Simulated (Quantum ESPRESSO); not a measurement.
## Band extrema and thermoelectric coefficients of AlN

How do electrons and holes move in AlN? Find the band edges, their curvature and the transport coefficients against doping.

Calculated with Quantum ESPRESSO 7.5; DFT PBEsol, scalar-relativistic, plane waves, GBRV ultrasoft pseudopotentials.

The structure was built from a prototype and need not be the compound's stable phase.

**1. The starting structure**

It takes space group Fm-3m (No. 225, cubic). Conventional cell: a = 4.050 Å, b = 4.050 Å, c = 4.050 Å, α = 90.00°, β = 90.00°, γ = 90.00°. Nearest to Al lie 6 N at 2.02 Å. N has 6 Al at 2.02 Å nearest. Farther neighbours and most contacts between anions are not listed.

**2. A first look on a coarse mesh**

A cheap first run: it tells metal from semiconductor and sets the mesh and the occupations of what follows.

File probe.in:

```
&CONTROL
  calculation = 'scf'
  prefix      = 'x'
  outdir      = './tmp'
  pseudo_dir  = './pseudo'
  tprnfor     = .true.
  tstress     = .true.
  verbosity   = 'high'
/
&SYSTEM
  ibrav       = 0
  nat         = 2
  ntyp        = 2
  ecutwfc     = 45.0
  ecutrho     = 270.0
  occupations = 'smearing'
  smearing    = 'gaussian'
  degauss     = 0.01
/
&ELECTRONS
  conv_thr         = 1.0d-07
  mixing_beta      = 0.7
  electron_maxstep = 100
/
ATOMIC_SPECIES
 Al     26.9815  Al.upf
 N      14.0070  N.upf
CELL_PARAMETERS angstrom
     0.000000000    2.025000000    2.025000000
     2.025000000    0.000000000    2.025000000
     2.025000000    2.025000000    0.000000000
ATOMIC_POSITIONS crystal
 Al     0.000000000   0.000000000   0.000000000
 N      0.500000000   0.500000000   0.500000000
K_POINTS automatic
 8 8 8 0 0 0
```

Run with:

```console
> OMP_NUM_THREADS=1 mpirun -n 8 pw.x -nk 8 -in probe.in > probe.out
```

The log of the run:

```text
Program PWSCF v.7.5

     This program is part of the open-source Quantum ESPRESSO suite
     for quantum simulation of materials; please cite
         "P. Giannozzi et al., J. Phys.:Condens. Matter 21 395502 (2009);
         "P. Giannozzi et al., J. Phys.:Condens. Matter 29 465901 (2017);
         "P. Giannozzi et al., J. Chem. Phys. 152 154105 (2020);
     in publications or presentations arising from this work. More details at

     Message from routine setup:
     using ibrav=0 with symmetry is DISCOURAGED, use correct ibrav instead

     G-vector sticks info
     --------------------
     sticks:   dense  smooth     PW     G-vecs:    dense   smooth      PW
     Sum         547     367    121                 8393     4621     893

     Using Slab Decomposition

     bravais-lattice index     =            0
     lattice parameter (alat)  =       5.4118  a.u.
     unit-cell volume          =     112.0732 (a.u.)^3
     number of atoms/cell      =            2
     number of atomic types    =            2
     number of electrons       =         8.00
     number of Kohn-Sham states=            8
     kinetic-energy cutoff     =      45.0000  Ry
     charge density cutoff     =     270.0000  Ry
     scf convergence threshold =      1.0E-07
     mixing beta               =       0.7000
     number of iterations used =            8  plain     mixing
     Exchange-correlation= SLA  PW   PSX  PSC
                           (   1   4  10   8   0   0   0)

     celldm(1)=   5.411765  celldm(2)=   0.000000  celldm(3)=   0.000000
     celldm(4)=   0.000000  celldm(5)=   0.000000  celldm(6)=   0.000000

     crystal axes: (cart. coord. in units of alat)
               a(1) = (   0.000000   0.707107   0.707107 )
               a(2) = (   0.707107   0.000000   0.707107 )
               a(3) = (   0.707107   0.707107   0.000000 )

     reciprocal axes: (cart. coord. in units 2 pi/alat)
               b(1) = ( -0.707107  0.707107  0.707107 )
               b(2) = (  0.707107 -0.707107  0.707107 )
               b(3) = (  0.707107  0.707107 -0.707107 )

     PseudoPot. # 1 for Al read from file:
     ./pseudo/Al.upf
     Pseudo is Ultrasoft + core correction, Zval =  3.0
     Using radial grid of  893 points,  3 beta functions with:
                l(1) =   0
                l(2) =   1
                l(3) =   2
     Q(r) pseudized with  8 coefficients,  rinner =    0.900   0.900   0.900
                                                       0.900   0.900

     PseudoPot. # 2 for N  read from file:
     ./pseudo/N.upf
     Pseudo is Ultrasoft + core correction, Zval =  5.0
     Using radial grid of  729 points,  4 beta functions with:
                l(1) =   0
                l(2) =   0
                l(3) =   1
                l(4) =   1
     Q(r) pseudized with  8 coefficients,  rinner =    0.900   0.900   0.900

     atomic species   valence    mass     pseudopotential
     Al                3.00    26.98150     Al( 1.00)
     N                 5.00    14.00700     N ( 1.00)

     48 Sym. Ops., with inversion, found

                                    s                        frac. trans.

      isym =  1     identity

 cryst.   s( 1) = (     1          0          0      )
                  (     0          1          0      )
                  (     0          0          1      )

 cart.    s( 1) = (  1.0000000 -0.0000000  0.0000000 )
                  ( -0.0000000  1.0000000  0.0000000 )
                  ( -0.0000000  0.0000000  1.0000000 )

      isym =  2     180 deg rotation - cart. axis [0,0,1]

 cryst.   s( 2) = (     0          1         -1      )
                  (     1          0         -1      )
                  (     0          0         -1      )

 cart.    s( 2) = ( -1.0000000  0.0000000  0.0000000 )
                  (  0.0000000 -1.0000000  0.0000000 )
                  (  0.0000000 -0.0000000  1.0000000 )

      isym =  3     180 deg rotation - cart. axis [0,1,0]

 cryst.   s( 3) = (     0         -1          1      )
                  (     0         -1          0      )
                  (     1         -1          0      )

 cart.    s( 3) = ( -1.0000000 -0.0000000 -0.0000000 )
                  (  0.0000000  1.0000000 -0.0000000 )
                  (  0.0000000  0.0000000 -1.0000000 )

      isym =  4     180 deg rotation - cart. axis [1,0,0]

 cryst.   s( 4) = (    -1          0          0      )
                  (    -1          0          1      )
                  (    -1          1          0      )

 cart.    s( 4) = (  1.0000000  0.0000000 -0.0000000 )
                  ( -0.0000000 -1.0000000 -0.0000000 )
                  ( -0.0000000 -0.0000000 -1.0000000 )

      isym =  5     180 deg rotation - cart. axis [1,1,0]

 cryst.   s( 5) = (    -1          0          1      )
[...]
cart.    s( 5) = ( -0.0000000  1.0000000 -0.0000000 )
[...]
isym =  6     180 deg rotation - cart. axis [1,-1,0]

 cryst.   s( 6) = (     0         -1          0      )
[...]
cart.    s( 6) = (  0.0000000 -1.0000000 -0.0000000 )
[...]
isym =  7      90 deg rotation - cart. axis [0,0,-1]

 cryst.   s( 7) = (     0          1          0      )
[...]
cart.    s( 7) = (  0.0000000  1.0000000  0.0000000 )
[...]
isym =  8      90 deg rotation - cart. axis [0,0,1]

 cryst.   s( 8) = (     1          0         -1      )
[...]
cart.    s( 8) = ( -0.0000000 -1.0000000  0.0000000 )
[...]
isym =  9     180 deg rotation - cart. axis [1,0,1]

 cryst.   s( 9) = (    -1          1          0      )
[...]
cart.    s( 9) = (  0.0000000  0.0000000  1.0000000 )
[...]
isym = 10     180 deg rotation - cart. axis [-1,0,1]

 cryst.   s(10) = (     0          0         -1      )
[...]
cart.    s(10) = ( -0.0000000  0.0000000 -1.0000000 )
[...]
isym = 11      90 deg rotation - cart. axis [0,1,0]

 cryst.   s(11) = (     0          0          1      )
[...]
cart.    s(11) = ( -0.0000000 -0.0000000  1.0000000 )
[...]
isym = 12      90 deg rotation - cart. axis [0,-1,0]

 cryst.   s(12) = (     1         -1          0      )
[...]
cart.    s(12) = (  0.0000000 -0.0000000 -1.0000000 )
[...]
isym = 13     180 deg rotation - cart. axis [0,1,1]

 cryst.   s(13) = (     1          0          0      )
[...]
k = 0.3536 0.1768-0.1768 (   579 PWs)   bands (ev):

    -4.1891   4.9576   9.4419   9.6764  18.2201  20.9992  22.1040  23.4505

     occupation numbers
     1.0000   1.0000   1.0000   1.0000   0.0000   0.0000   0.0000   0.0000

          k =-0.2652-0.4419 0.4419 (   573 PWs)   bands (ev):

[...]
occupation numbers
[...]
k =-0.1768-0.3536 0.3536 (   575 PWs)   bands (ev):

[...]
occupation numbers
[...]
k =-0.0884-0.2652 0.2652 (   574 PWs)   bands (ev):

[...]
occupation numbers
[...]
k = 0.0000-0.1768 0.1768 (   560 PWs)   bands (ev):

[...]
occupation numbers
[...]
k = 0.3536 0.0000 0.0000 (   576 PWs)   bands (ev):

[...]
occupation numbers
[...]
k = 0.4419 0.0884-0.0884 (   571 PWs)   bands (ev):

[...]
occupation numbers
[...]
k =-0.1768-0.5303 0.5303 (   573 PWs)   bands (ev):

[...]
occupation numbers
[...]
k =-0.0884-0.4419 0.4419 (   570 PWs)   bands (ev):

[...]
occupation numbers
[...]
k = 0.0000-0.3536 0.3536 (   574 PWs)   bands (ev):

[...]
k = 0.5303-0.0000 0.0000 (   568 PWs)   bands (ev):

[...]
k =-0.0884-0.6187 0.6187 (   570 PWs)   bands (ev):

[...]
k = 0.0000-0.5303 0.5303 (   572 PWs)   bands (ev):

[...]
k =-0.7071 0.0000 0.0000 (   588 PWs)   bands (ev):

[...]
k = 0.3536 0.1768 0.0000 (   570 PWs)   bands (ev):

[...]
occupation numbers
[...]
k =-0.2652-0.4419 0.6187 (   570 PWs)   bands (ev):

[...]
occupation numbers
[...]
k =-0.1768-0.3536 0.5303 (   560 PWs)   bands (ev):

[...]
occupation numbers
[...]
k =-0.1768-0.5303 0.7071 (   577 PWs)   bands (ev):

[...]
occupation numbers
[...]
k =-0.0884-0.4419 0.6187 (   567 PWs)   bands (ev):

    -2.2588   4.4451   6.0644   8.0703  18.0411  20.3619  22.5199  24.4722

     occupation numbers
     1.0000   1.0000   1.0000   1.0000   0.0000   0.0000   0.0000   0.0000

          k = 0.0000-0.3536 0.5303 (   565 PWs)   bands (ev):

    -2.4781   4.7383   5.6909   8.5571  18.8051  21.1077  21.7145  24.1352

     occupation numbers
     1.0000   1.0000   1.0000   1.0000   0.0000   0.0000   0.0000   0.0000

          k =-0.7071 0.1768-0.0000 (   576 PWs)   bands (ev):

    -2.0797   4.0176   7.0779   7.6075  16.9305  18.0946  24.1686  25.5790

     occupation numbers
     1.0000   1.0000   1.0000   1.0000   0.0000   0.0000   0.0000   0.0000

          k =-0.7071 0.3536 0.0000 (   560 PWs)   bands (ev):

    -2.0046   5.2794   5.2794   7.1021  18.9521  21.6236  21.6236  23.0526

     occupation numbers
     1.0000   1.0000   1.0000   1.0000   0.0000   0.0000   0.0000   0.0000

     the Fermi energy is    13.0405 ev

!    total energy              =     -26.95510536 Ry
     estimated scf accuracy    <       0.00000006 Ry
     smearing contrib. (-TS)   =      -0.00000000 Ry
     internal energy E=F+TS    =     -26.95510536 Ry

     The total energy is F=E-TS. E is the sum of the following terms:
     one-electron contribution =       3.10424241 Ry
     hartree contribution      =       4.47186672 Ry
     xc contribution           =      -9.89150878 Ry
     ewald contribution        =     -24.63970570 Ry

     convergence has been achieved in   7 iterations

     Forces acting on atoms (cartesian axes, Ry/au):

     atom    1 type  1   force =    -0.00000000    0.00000000    0.00000000
     atom    2 type  2   force =     0.00000000   -0.00000000   -0.00000000
     The non-local contrib.  to forces
     atom    1 type  1   force =     0.00000000   -0.00000000   -0.00000000
     atom    2 type  2   force =    -0.00000000   -0.00000000    0.00000000
     The ionic contribution  to forces
     atom    1 type  1   force =     0.00000000    0.00000000    0.00000000
     atom    2 type  2   force =     0.00000000   -0.00000000    0.00000000
     The local contribution  to forces
     atom    1 type  1   force =    -0.00000000   -0.00000000    0.00000000
     atom    2 type  2   force =    -0.00000000   -0.00000000   -0.00000000
     The core correction contribution to forces
     atom    1 type  1   force =     0.00000000   -0.00000000   -0.00000000
     atom    2 type  2   force =    -0.00000000   -0.00000000   -0.00000000
     The Hubbard contrib.    to forces
     atom    1 type  1   force =     0.00000000    0.00000000    0.00000000
     atom    2 type  2   force =     0.00000000    0.00000000    0.00000000
     The SCF correction term to forces
     atom    1 type  1   force =     0.00000000    0.00000000    0.00000000
     atom    2 type  2   force =     0.00000000   -0.00000000   -0.00000000

     Total force =     0.000000     Total SCF correction =     0.000000

     Computing stress (Cartesian axis) and pressure

          total   stress  (Ry/bohr**3)                   (kbar)     P=       -2.51
  -0.00001704  -0.00000000  -0.00000000           -2.51       -0.00       -0.00
  -0.00000000  -0.00001704  -0.00000000           -0.00       -2.51       -0.00
  -0.00000000  -0.00000000  -0.00001704           -0.00       -0.00       -2.51

     kinetic stress (kbar)  11579.35      0.00      0.00
                                0.00  11579.35      0.00
                                0.00      0.00  11579.35

     local   stress (kbar)  -2882.65      0.00     -0.00
                                0.00  -2882.65      0.00
                               -0.00      0.00  -2882.65

     nonloc. stress (kbar)   3246.56      0.00      0.00
                                0.00   3246.56      0.00
                                0.00      0.00   3246.56

     hartree stress (kbar)   1956.56      0.00      0.00
                                0.00   1956.56      0.00
                                0.00      0.00   1956.56

     exc-cor stress (kbar)    720.78      0.00     -0.00
                                0.00    720.78     -0.00
                               -0.00     -0.00    720.78

     corecor stress (kbar)  -3842.57      0.00     -0.00
                                0.00  -3842.57     -0.00
                               -0.00     -0.00  -3842.57

     ewald   stress (kbar) -10780.53     -0.00      0.00
                               -0.00 -10780.53      0.00
                                0.00      0.00 -10780.53

     hubbard stress (kbar)      0.00      0.00      0.00
                                0.00      0.00      0.00
                                0.00      0.00      0.00

     DFT-D   stress (kbar)      0.00      0.00      0.00
[...]
XDM     stress (kbar)      0.00      0.00      0.00
[...]
dft-nl  stress (kbar)      0.00      0.00      0.00
                                0.00      0.00      0.00
                                0.00      0.00      0.00

     TS-vdW  stress (kbar)      0.00      0.00      0.00
                                0.00      0.00      0.00
                                0.00      0.00      0.00

     MDB     stress (kbar)      0.00      0.00      0.00
                                0.00      0.00      0.00
                                0.00      0.00      0.00

     3D-RISM stress (kbar)      0.00      0.00      0.00
                                0.00      0.00      0.00
                                0.00      0.00      0.00

     Writing all to output data dir ./tmp/x.save/ :
     XML data file, charge density, pseudopotentials, collected wavefunctions

   JOB DONE.
```

Wall time 1.4 s (8 MPI ranks of Arm Neoverse V1, shared host); peak memory 0.08 GiB; 9.5 s of CPU time.

This step gave:

- free energy: -366.7429 eV
- energy per atom: -183.3714 eV
- volume per atom: 8.304 Å³
- pressure: -0.251 GPa
- gap on the ground-state mesh: 4.436 eV

The cell starts near rest (-0.3 GPa), and the mesh shows a gap of 4.44 eV.

(Continued in part 2 of 6.)

[Launcher and loader lines and one remark on files are left out of these logs.]

[Logs are printed without paths, hosts, clocks, repeated set-up lines and the standing remarks that a program may print on its own settings, such as how far it seeks lower states.]

[Hosts, paths, dates, database ids (printed as entryN), source tags and the programs' standing remarks are cut or masked in the printed files.]
